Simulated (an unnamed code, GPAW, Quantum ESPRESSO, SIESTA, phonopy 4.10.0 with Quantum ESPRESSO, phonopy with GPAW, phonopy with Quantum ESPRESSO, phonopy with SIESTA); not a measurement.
**RbVSe3 (Pm-3m): frozen phonons in the unit cell**

Aim: the zone-centre modes of RbVSe3 (Pm-3m) from the forces on displaced atoms, in more than one program.

Program: Quantum ESPRESSO 7.5. Level of theory: DFT LDA, scalar-relativistic, plane waves, PseudoDojo norm-conserving pseudopotentials (first level). Results are calculated unless marked as measured.

The structure was built from a prototype and need not be the compound's stable phase.

**1. The structure**

Symmetry: Pm-3m, No. 221, cubic system. The conventional cell has a = 4.939 Å, b = 4.939 Å, c = 4.939 Å, α = 90.00°, β = 90.00°, γ = 90.00°. Rb has 12 Se at 3.49 Å nearest. Nearest to V lie 6 Se at 2.47 Å. Se has 2 V at 2.47 Å and 4 Rb at 3.49 Å nearest. Farther neighbours and most contacts between anions are not listed.

**2. A probe with smearing**

A cheap run with smearing and empty bands tells whether the crystal has a gap, which sets the smearing width and the k meshes later on.

This step: DFT LDA, scalar-relativistic, plane waves, PAW; PAW set soft_1 (unnamed code).

input.yaml

```yaml
crystal:
  lattice:
    - [4.9392, 0.0, 0.0]
    - [0.0, 4.9392, 0.0]
    - [0.0, 0.0, 4.9392]
  atoms:
    - { symbol: Rb, position: [0.0, 0.0, 0.0] }
    - { symbol: V, position: [0.5, 0.5, 0.5] }
    - { symbol: Se, position: [0.5, 0.5, 0.0] }
    - { symbol: Se, position: [0.5, 0.0, 0.5] }
    - { symbol: Se, position: [0.0, 0.5, 0.5] }
kpoints:
  mp_grid: { grid: [4, 4, 4] }
hamiltonian:
  xc: lda
  pseudopotentials: { kind: paw, paw: { folder: soft_1 }, xc_functional: pbe }
scf:
  occupations: { method: gaussian, width: 0.1 }
output:
  forces: true
  stress: true
  eigenvalues: true
```

The run is started by

```console
$ dft run input.yaml --threads 4 --pin off --max-ram 9216MiB --backend cpu --events-out ev --progress --plain --runs-dir out
```

Numbers of over 12 decimals in the logs are rounded to 6 here.

The program printed:

```text
Engine: dft, aarch64-unknown-linux-gnu
Pseudopotentials: kind: paw
Pseudopotential: Rb, paw, valence charge 9, recommended cutoff 420 eV (normal), soft_1/Rb.paw
Pseudopotential: V, paw, valence charge 13, recommended cutoff 420 eV (normal), soft_1/V.paw
Pseudopotential: Se, paw, valence charge 16, recommended cutoff 420 eV (normal), soft_1/Se.paw
Functional definition: SPW92
  exchange = slater_x
  correlation = pw_c
Crystal: 5 atoms, lattice volume = 120.495 Å³
Basis set: ecut = 420 eV, 2373 PW (Γ)
Bands: 42, of which v1, the nominal top of the filled ones, is band 35 counted from 1 (34 counted from 0)
Symmetry: 48 space group operations
Space group: Pm-3m (ITA 221), of the structure as read, at distance tolerance 4.9e-5 Å
k-points: 10 of 64
Non-local potential: Rb, projectors of the file, l = 0: 3, l = 1: 2, l = 2: 2
Non-local potential: V, projectors of the file, l = 0: 3, l = 1: 2, l = 2: 3, l = 3: 1
[...]
--- Forces (eV/Å), atoms counted from 1 ---
  atom   1  Rb    -0.00000000     0.00000000    -0.00000000
  atom   2  V      0.00000000    -0.00000000    -0.00000000
  atom   3  Se    -0.00000000    -0.00000000     0.00000000
  atom   4  Se    -0.00000000    -0.00000000     0.00000000
  atom   5  Se     0.00000000     0.00000000    -0.00000000
  max |Σ_I F_I| component: 1.31e-29 eV/Å
--- Stress (GPa, compression-positive) ---
       -4.072011       0.000000       0.000000
       -0.000000      -4.072011       0.000000
       -0.000000       0.000000      -4.072011
  P = ⅓ Tr σ = -4.0720 GPa (-40.720 kbar)
--- Band table (eV; the first three rows and the last of 10) ---
  k-point 0: bands = [... 31 lower, 6.9854, 7.0721, 7.0721, 7.0721, 7.9843, 7.9843, 7.9843, 8.0927, ... 3 higher]
  k-point 1: bands = [... 31 lower, 6.4219, 6.5795, 7.0892, 7.5057, 7.5057, 8.1090, 8.4246, 8.4246, ... 3 higher]
  k-point 2: bands = [... 31 lower, 5.5602, 6.2532, 7.1064, 7.4707, 7.4707, 8.1171, 8.8017, 8.8017, ... 3 higher]
  k-point 9: bands = [... 31 lower, 4.3007, 8.5283, 8.5283, 8.5283, 8.6984, 8.6984, 8.6984, 12.1536, ... 3 higher]
[key lines of the parts left out:]
SCF converged after 11 iterations
Free energy (F): -22184.189548 eV
Fermi energy:    8.002918 eV
```

Run time: 2.9 s. Hardware: 4 threads of Arm Neoverse V1, shared host; peak memory 0.37 GiB; 7.9 s of CPU time.

Numbers from this step:

- pressure: -4.072 GPa
- volume per atom: 24.10 Å³
- gap on the k-mesh: 0 eV

No gap opens on this mesh, so smearing is kept; the start stands at -4.1 GPa.

**3. The level's own cell, Quantum ESPRESSO LDA**

A level has its own equilibrium cell, which is sought here; levels that aren't relaxed below take the first one's cell. Plane waves with PseudoDojo NC potentials: the basis doesn't move with the atoms and converges with the cutoff.

This step: DFT LDA, scalar-relativistic, plane waves, PseudoDojo norm-conserving pseudopotentials (Quantum ESPRESSO 7.5).

relax.py

```python
import os
import numpy as np
from ase.io import read, write
from ase.calculators.espresso import Espresso, EspressoProfile
from ase.constraints import FixSymmetry
from ase.optimize import BFGS
from ase.filters import FrechetCellFilter

def calculator(label):
    return Espresso(profile=EspressoProfile(command='mpirun -n 4 pw.x -nk 4', pseudo_dir=os.path.abspath('pseudo')), directory=label,
                    pseudopotentials={'Rb': 'Rb.upf', 'V': 'V.upf', 'Se': 'Se.upf'}, kpts=(8, 8, 8),
                    input_data=dict(ecutwfc=90.0, ecutrho=360.0, occupations='smearing', smearing='fd', degauss=0.00735, conv_thr=1e-10,
                                    mixing_beta=0.7, electron_maxstep=200, tprnfor=True, tstress=True, disk_io='none'))

atoms = read('POSCAR')
atoms.set_constraint(FixSymmetry(atoms, symprec=1e-3))
atoms.calc = calculator('relax')
opt = BFGS(FrechetCellFilter(atoms), trajectory='relax.traj')
if not opt.run(fmax=0.002, steps=80):
    raise RuntimeError('relaxation not converged')
print('cell', atoms.cell.cellpar().round(4), 'volume per atom', round(atoms.get_volume() / len(atoms), 4))
```

POSCAR

```
Rb V  Se
 1.0000000000000000
     4.9391999999999996    0.0000000000000000    0.0000000000000000
     0.0000000000000000    4.9391999999999996    0.0000000000000000
     0.0000000000000000    0.0000000000000000    4.9391999999999996
 Rb  V   Se 
   1   1   3
Direct
  0.0000000000000000  0.0000000000000000  0.0000000000000000
  0.5000000000000000  0.5000000000000000  0.5000000000000000
  0.5000000000000000  0.5000000000000000  0.0000000000000000
  0.5000000000000000  0.0000000000000000  0.5000000000000000
  0.0000000000000000  0.5000000000000000  0.5000000000000000
```

The run is started by

```console
$ python relax.py
```

The program printed:

```text
[clock times left out]
Step          Energy          fmax
BFGS:    0   -12640.577228        0.579941
BFGS:    1   -12640.591094        0.537435
BFGS:    2   -12640.670283        0.047451
BFGS:    3   -12640.670868        0.003533
BFGS:    4   -12640.670869        0.000062
cell [ 4.8364  4.8364  4.8364 90.     90.     90.    ] volume per atom 22.6259
```

Step by step:

| step | energy less that of the first step (eV) | volume (Å³) |
| --- | --- | --- |
| 1 | 0.0000 | 120.50 |
| 2 | -0.0139 | 119.90 |
| 3 | -0.0931 | 112.59 |
| 4 | -0.0936 | 113.17 |
| 5 | -0.0936 | 113.13 |

| conventional cell, symmetrised | before | after | change |
| --- | --- | --- | --- |
| a (Å) | 4.939 | 4.836 | -2.1 % |
| b (Å) | 4.939 | 4.836 | -2.1 % |
| c (Å) | 4.939 | 4.836 | -2.1 % |
| volume (Å³/atom) | 24.10 | 22.63 | -6.1 % |

The relaxed structure:

```
CELL_PARAMETERS angstrom
4.83644 0.00000 0.00000
0.00000 4.83644 0.00000
0.00000 0.00000 4.83644
ATOMIC_POSITIONS crystal
Rb 0.00000 0.00000 0.00000
V 0.50000 0.50000 0.50000
Se 0.50000 0.50000 0.00000
Se 0.50000 0.00000 0.50000
Se 0.00000 0.50000 0.50000
```

Worked out from the results:

```
volume per atom : 22.63 Å³
```

The cutoff is raised for this step, since the stress converges more slowly than the forces and a low one would shrink the cell.

**4. Displaced cells, Quantum ESPRESSO LDA (own cell)**

At the zone centre all cells move alike, so single atoms of the unit cell are moved, by 0.03 Å along the few directions that symmetry leaves unlike.

forces.py

```python
import os
import numpy as np
from ase.io import read, write
from ase.calculators.espresso import Espresso, EspressoProfile
from glob import glob

def calculator(label):
    return Espresso(profile=EspressoProfile(command='mpirun -n 4 pw.x -nk 4', pseudo_dir=os.path.abspath('pseudo')), directory=label,
                    pseudopotentials={'Rb': 'Rb.upf', 'V': 'V.upf', 'Se': 'Se.upf'}, kpts=(8, 8, 8),
                    input_data=dict(ecutwfc=78.0, ecutrho=312.0, occupations='smearing', smearing='fd', degauss=0.00735, conv_thr=1e-10,
                                    mixing_beta=0.7, electron_maxstep=200, tprnfor=True, tstress=False, disk_io='none'))

forces = []
for name in sorted(glob('POSCAR-*')):
    atoms = read(name, format='vasp')
    atoms.calc = calculator(name.replace('POSCAR', 'disp'))
    forces.append(atoms.get_forces())
    print(name, 'energy', round(atoms.get_potential_energy(), 6), 'eV  largest force', round(float(abs(forces[-1]).max()), 5), 'eV/A', flush=True)
np.save('forces.npy', np.array(forces))
```

POSCAR

```
Rb V  Se
 1.0000000000000000
     4.8364358999999988    0.0000000000000000    0.0000000000000000
     0.0000000000000000    4.8364358999999988    0.0000000000000000
     0.0000000000000000    0.0000000000000000    4.8364358999999988
 Rb  V   Se 
   1   1   3
Direct
  0.0000000000000000  0.0000000000000000  0.0000000000000000
  0.5000000000000000  0.5000000000000000  0.5000000000000000
  0.5000000000000000  0.5000000000000000  0.0000000000000000
  0.5000000000000000  0.0000000000000000  0.5000000000000000
  0.0000000000000000  0.5000000000000000  0.5000000000000000
```

displace.py

```python
import phonopy
from phonopy.interface.calculator import read_crystal_structure, write_supercells_with_displacements

cell, info = read_crystal_structure('POSCAR', interface_mode='vasp')
ph = phonopy.Phonopy(cell, supercell_matrix=[1, 1, 1], primitive_matrix='P')
ph.generate_displacements(distance=0.03)
write_supercells_with_displacements('vasp', ph.supercell, ph.supercells_with_displacements)
ph.save('phonopy_disp.yaml')
print(len(ph.supercells_with_displacements), 'displaced supercells of', len(ph.supercell), 'atoms')
```

The run is started by

```console
$ python displace.py
$ python forces.py
```

The program printed:

```text
POSCAR-001 energy -12640.656573 eV  largest force 0.06991 eV/A
POSCAR-002 energy -12640.657412 eV  largest force 0.11064 eV/A
POSCAR-003 energy -12640.65506 eV  largest force 0.19923 eV/A
```

The largest force components lie between 0.070 and 0.20 eV/Å.

**5. From forces to phonons, Quantum ESPRESSO LDA (own cell)**

Forces over shifts give the constants, symmetry fills in the rest, and the drift of the forces is removed so that the acoustic modes vanish at Γ.

phonons.py

```python
import numpy as np
import phonopy

ph = phonopy.load('phonopy_disp.yaml', produce_fc=False, is_nac=False)
f = np.load('forces.npy')
ph.forces = f - f.mean(axis=1, keepdims=True)
ph.produce_force_constants()
ph.symmetrize_force_constants()
ph.run_qpoints([[0, 0, 0]])
print('THz', np.round(ph.qpoints.frequencies[0], 3))
ph.set_irreps([0, 0, 0], degeneracy_tolerance=0.05)
ph.show_irreps()
```

The run is started by

```console
$ python phonons.py
```

The program printed:

```text
THz [-2.418 -2.418 -2.418 -0.    -0.    -0.     2.326  2.326  2.326  2.985
  2.985  2.985  6.469  6.469  6.469]

-------------------------------
  Irreducible representations
-------------------------------
q-point: [0. 0. 0.]
Point group: m-3m
Point group at q-point: m-3m

Original rotation matrices:

     1         2         3         4         5         6
 --------  --------  --------  --------  --------  --------
  1  0  0  -1  0  0   0 -1  0   0  1  0  -1  0  0   1  0  0
  0  1  0   0 -1  0   1  0  0  -1  0  0   0 -1  0   0  1  0
  0  0  1   0  0 -1   0  0  1   0  0 -1   0  0  1   0  0 -1

     7         8         9        10        11        12
 --------  --------  --------  --------  --------  --------
  0  1  0   0 -1  0   1  0  0  -1  0  0   0 -1  0   0  1  0
 -1  0  0   1  0  0   0 -1  0   0  1  0  -1  0  0   1  0  0
  0  0  1   0  0 -1   0  0 -1   0  0  1   0  0 -1   0  0  1

    13        14        15        16        17        18
 --------  --------  --------  --------  --------  --------
 -1  0  0   1  0  0   0  1  0   0 -1  0   0  0  1   0  0 -1
  0  1  0   0 -1  0   1  0  0  -1  0  0   1  0  0  -1  0  0
  0  0 -1   0  0  1   0  0 -1   0  0  1   0  1  0   0 -1  0

    19        20        21        22        23        24
 --------  --------  --------  --------  --------  --------
  0  0  1   0  0 -1   0  0  1   0  0 -1   0  0  1   0  0 -1
  0 -1  0   0  1  0  -1  0  0   1  0  0   0  1  0   0 -1  0
  1  0  0  -1  0  0   0 -1  0   0  1  0  -1  0  0   1  0  0

    25        26        27        28        29        30
 --------  --------  --------  --------  --------  --------
  0  0 -1   0  0  1   0  0 -1   0  0  1   0  0 -1   0  0  1
  1  0  0  -1  0  0   0 -1  0   0  1  0  -1  0  0   1  0  0
  0 -1  0   0  1  0  -1  0  0   1  0  0   0  1  0   0 -1  0

    31        32        33        34        35        36
 --------  --------  --------  --------  --------  --------
  0  0 -1   0  0  1   0  1  0   0 -1  0   1  0  0  -1  0  0
[...]
37        38        39        40        41        42
 --------  --------  --------  --------  --------  --------
[...]
43        44        45        46        47        48
 --------  --------  --------  --------  --------  --------
[...]
Transformation matrix:

 1.000  0.000  0.000
 0.000  1.000  0.000
 0.000  0.000  1.000

Rotation matrices after transformation matrix:

     E         i        C4        S4       C4^2       sgh
 --------  --------  --------  --------  --------  --------
[...]
C4        S4       C4^2       sgh       C2        sgd
 --------  --------  --------  --------  --------  --------
[...]
C4^2       sgh       C2        sgd       C3        S6
 --------  --------  --------  --------  --------  --------
[...]
C2        sgd       C3        S6        C4        S4
 --------  --------  --------  --------  --------  --------
[...]
C3        S6        C2        sgd       C3        S6
 --------  --------  --------  --------  --------  --------
[...]
C4        S4        C3        S6        C4        S4
 --------  --------  --------  --------  --------  --------
[...]
0  1  0   0 -1  0   0  0  1   0  0 -1   0  0  1   0  0 -1
  1  0  0  -1  0  0   1  0  0  -1  0  0   0 -1  0   0  1  0

    C3        S6        C2        sgd       C3        S6
 --------  --------  --------  --------  --------  --------
  0 -1  0   0  1  0  -1  0  0   1  0  0   0 -1  0   0  1  0
  0  0  1   0  0 -1   0  0  1   0  0 -1   0  0 -1   0  0  1
 -1  0  0   1  0  0   0  1  0   0 -1  0   1  0  0  -1  0  0

    C2        sgd       C3        S6        C4        S4
 --------  --------  --------  --------  --------  --------
 -1  0  0   1  0  0   0  1  0   0 -1  0   1  0  0  -1  0  0
  0  0 -1   0  0  1   0  0 -1   0  0  1   0  0 -1   0  0  1
  0 -1  0   0  1  0  -1  0  0   1  0  0   0  1  0   0 -1  0

Character table:

  1 (  -2.418): T1u
    ( 3,   0.0) ( 3, 180.0) ( 1,   0.0) ( 1, 180.0) ( 1, 180.0) ( 1,   0.0)
    ( 1,   0.0) ( 1, 180.0) ( 1, 180.0) ( 1,   0.0) ( 1, 180.0) ( 1,   0.0)
    ( 1, 180.0) ( 1,   0.0) ( 1, 180.0) ( 1,   0.0) ( 0,   0.0) ( 0,   0.0)
    ( 1, 180.0) ( 1,   0.0) ( 0,   0.0) ( 0,   0.0) ( 1,   0.0) ( 1, 180.0)
    ( 0,   0.0) ( 0,   0.0) ( 1, 180.0) ( 1,   0.0) ( 0,   0.0) ( 0,   0.0)
    ( 1,   0.0) ( 1, 180.0) ( 0,   0.0) ( 0,   0.0) ( 1,   0.0) ( 1, 180.0)
    ( 0,   0.0) ( 0,   0.0) ( 1, 180.0) ( 1,   0.0) ( 0,   0.0) ( 0,   0.0)
    ( 1, 180.0) ( 1,   0.0) ( 0,   0.0) ( 0,   0.0) ( 1,   0.0) ( 1, 180.0)

  4 (  -0.000): T1u
    ( 3,   0.0) ( 3, 180.0) ( 1,   0.0) ( 1, 180.0) ( 1, 180.0) ( 1,   0.0)
    ( 1,   0.0) ( 1, 180.0) ( 1, 180.0) ( 1,   0.0) ( 1, 180.0) ( 1,   0.0)
    ( 1, 180.0) ( 1,   0.0) ( 1, 180.0) ( 1,   0.0) ( 0,   0.0) ( 0,   0.0)
    ( 1, 180.0) ( 1,   0.0) ( 0,   0.0) ( 0,   0.0) ( 1,   0.0) ( 1, 180.0)
    ( 0,   0.0) ( 0,   0.0) ( 1, 180.0) ( 1,   0.0) ( 0,   0.0) ( 0,   0.0)
    ( 1,   0.0) ( 1, 180.0) ( 0,   0.0) ( 0,   0.0) ( 1,   0.0) ( 1, 180.0)
    ( 0,   0.0) ( 0,   0.0) ( 1, 180.0) ( 1,   0.0) ( 0,   0.0) ( 0,   0.0)
    ( 1, 180.0) ( 1,   0.0) ( 0,   0.0) ( 0,   0.0) ( 1,   0.0) ( 1, 180.0)

  7 (   2.326): T2u
[...]
10 (   2.985): T1u
[...]
13 (   6.469): T1u
    ( 3,   0.0) ( 3, 180.0) ( 1,   0.0) ( 1, 180.0) ( 1, 180.0) ( 1,   0.0)
    ( 1,   0.0) ( 1, 180.0) ( 1, 180.0) ( 1,   0.0) ( 1, 180.0) ( 1,   0.0)
    ( 1, 180.0) ( 1,   0.0) ( 1, 180.0) ( 1,   0.0) ( 0,   0.0) ( 0,   0.0)
    ( 1, 180.0) ( 1,   0.0) ( 0,   0.0) ( 0,   0.0) ( 1,   0.0) ( 1, 180.0)
    ( 0,   0.0) ( 0,   0.0) ( 1, 180.0) ( 1,   0.0) ( 0,   0.0) ( 0,   0.0)
    ( 1,   0.0) ( 1, 180.0) ( 0,   0.0) ( 0,   0.0) ( 1,   0.0) ( 1, 180.0)
    ( 0,   0.0) ( 0,   0.0) ( 1, 180.0) ( 1,   0.0) ( 0,   0.0) ( 0,   0.0)
    ( 1, 180.0) ( 1,   0.0) ( 0,   0.0) ( 0,   0.0) ( 1,   0.0) ( 1, 180.0)
```

Numbers from this step:

```
highest optical zone-centre mode (no LO-TO term) : 215.8 cm⁻¹
lowest optical zone-centre mode                  : -80.65 cm⁻¹
```

No LO-TO term; unit eigenvectors of the mass-weighted matrix. The modes at Γ (shares of kinetic energy by element, %) (negative means imaginary):

| mode | frequency (cm⁻¹) | symmetry | Rb % | V % | Se % |
| --- | --- | --- | --- | --- | --- |
| 1 | -80.7 | T1u | 2 | 71 | 27 |
| 2 | -80.7 | T1u | 2 | 71 | 27 |
| 3 | -80.7 | T1u | 2 | 71 | 27 |
| 4 | 0.0 | T1u | 23 | 14 | 63 |
| 5 | 0.0 | T1u | 23 | 14 | 63 |
| 6 | 0.0 | T1u | 23 | 14 | 63 |
| 7 | 77.6 | T2u | 0 | 0 | 100 |
| 8 | 77.6 | T2u | 0 | 0 | 100 |
| 9 | 77.6 | T2u | 0 | 0 | 100 |
| 10 | 99.5 | T1u | 75 | 0 | 25 |
| 11 | 99.5 | T1u | 75 | 0 | 25 |
| 12 | 99.5 | T1u | 75 | 0 | 25 |
| 13 | 215.8 | T1u | 0 | 15 | 84 |
| 14 | 215.8 | T1u | 0 | 15 | 84 |
| 15 | 215.8 | T1u | 0 | 15 | 84 |

Displacements in mode 1 (-80.7 cm⁻¹), the largest set to 1:
```
Rb1  0.00 -0.13 -0.03
V2  -0.02  1.00  0.19
Se3  0.01 -0.33  0.03
Se4  0.01  0.16 -0.06
Se5  0.00 -0.33 -0.06
```

Displacements in mode 11 (99.5 cm⁻¹), the largest set to 1:
```
Rb1 -0.21 -0.57  1.00
V2   0.01  0.03 -0.06
Se3  0.07  0.20 -0.34
Se4  0.07  0.19 -0.35
Se5  0.07  0.20 -0.35
```

The lowest optical mode at Γ is imaginary, 81i cm⁻¹.

**6. Forces on displaced atoms, GPAW LDA**

Plane waves don't move with the atoms and converge with the cutoff; the PAW setups add fixed atomic parts.

This step: DFT LDA, scalar-relativistic, plane waves, GPAW PAW setups (GPAW 26.7.0).

forces.py

```python
import os
import numpy as np
from ase.io import read, write
from gpaw import GPAW, PW, FermiDirac
from glob import glob
from ase.parallel import parprint, world

def calculator(label):
    return GPAW(mode=PW(600), xc='LDA', kpts={'size': (8, 8, 8), 'gamma': True}, occupations=FermiDirac(0.1),
                convergence={'forces': 1e-4, 'density': 1e-7}, maxiter=200, txt=label + '.txt')

forces = []
for name in sorted(glob('POSCAR-*')):
    atoms = read(name, format='vasp')
    atoms.calc = calculator(name.replace('POSCAR', 'disp'))
    forces.append(atoms.get_forces())
    parprint(name, 'energy', round(atoms.get_potential_energy(), 6), 'eV  largest force', round(float(abs(forces[-1]).max()), 5), 'eV/A', flush=True)
if world.rank == 0:
    np.save('forces.npy', np.array(forces))
```

POSCAR is that of step 4.

displace.py is that of step 4.

The run is started by

```console
$ python displace.py
$ mpirun -n 4 gpaw python forces.py
```

The program printed:

```text
POSCAR-001 energy -26.312796 eV  largest force 0.07074 eV/A
POSCAR-002 energy -26.313688 eV  largest force 0.10605 eV/A
POSCAR-003 energy -26.311312 eV  largest force 0.19609 eV/A
```

Worked out from the results:

```yaml
net_force_left_over_by_displaced_cell: 0, 0, 1.00e-5 eV/Å
```

The largest force components lie between 0.071 and 0.20 eV/Å.

(Continued in part 2 of 3.)

[Host names and launcher messages were left out of these logs when they were recorded.]

[Logs are printed without paths, hosts, clocks, repeated set-up lines and the standing remarks that a program may print on its own settings, such as how far it seeks lower states.]

[Hosts, paths, dates, database ids (printed as entryN), source tags and the programs' standing remarks are cut or masked in the printed files.]
